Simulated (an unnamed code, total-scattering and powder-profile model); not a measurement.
**The PDF of Zn3InN**

Space group Pm-3m (no. 221), a = 4.2216 Å.

```
site  atom    x    y    z
  1a    In    0    0    0
  3c    Zn    0  1/2  1/2
  1b     N  1/2  1/2  1/2
```

The structure is made up (other elements in a known structure type) and was relaxed with DFT (PBEsol) in that symmetry; it need not be stable.

G(r) = 4πr[ρ(r) − ρ₀] is calculated in real space: each pair gives a Gaussian of variance (Ui + Uj)(1 − δ₂/r² + Qbroad²r²) and weight bi bj/⟨b⟩², damped by exp(−(Qdamp r)²/2) and cut at Qmax. Settings: neutron weights (absorption by In left out), Uiso In 0.0085, Zn 0.0096, N 0.0116 Å², Qmax 25 Å⁻¹, Qdamp 0.01 Å⁻¹, Qbroad 0.017 Å⁻¹, δ₂ 0 Å², r up to 10.0 Å.

Q: Where are the maxima of G(r), and which pairs make the first ones?

| maximum (Å) | G (Å⁻²) | heaviest pairs near it |
| --- | --- | --- |
| 2.11 | 2.7 | Zn–N 2.111 Å, 2 per Zn on average |
| 2.98 | 4.5 | Zn–Zn 2.985 Å, 8 per Zn on average; In–Zn 2.985 Å, 12 per In on average |
| 3.65 | -0.5 | In–N 3.656 Å, 8 per In on average |
| 4.22 | 0.8 | Zn–Zn 4.222 Å, 6 per Zn on average; N–N 4.222 Å, 6 per N on average; In–In 4.222 Å, 6 per In on average |

Weights bi bj/⟨b⟩² an atom pair: In–In 0.45, In–Zn 0.62, In–N 1.02, Zn–Zn 0.87, Zn–N 1.43, N–N 2.36.

Maxima of clear prominence from the shortest distance on, r in Å (G in Å⁻²): 2.11 (2.7), 2.98 (4.5), 3.65 (-0.5), 4.22 (0.8), 4.72 (4.0), 5.16 (3.8), 6.00 (1.4), 6.33 (2.7), 7.87 (4.7), 8.78 (3.4), 9.55 (3.4).

Measured cost: 3.4 s on 4 threads of AMD EPYC 9R14 (Zen 4), shared host (unnamed code, cell relaxation, PBEsol, Zn3InN, 5 atoms, k-mesh 6×6×6, cutoff 420 eV).

[Logs are printed without paths, hosts, clocks, repeated set-up lines and the standing remarks that a program may print on its own settings, such as how far it seeks lower states.]

[A formula made up here can match a known compound.]
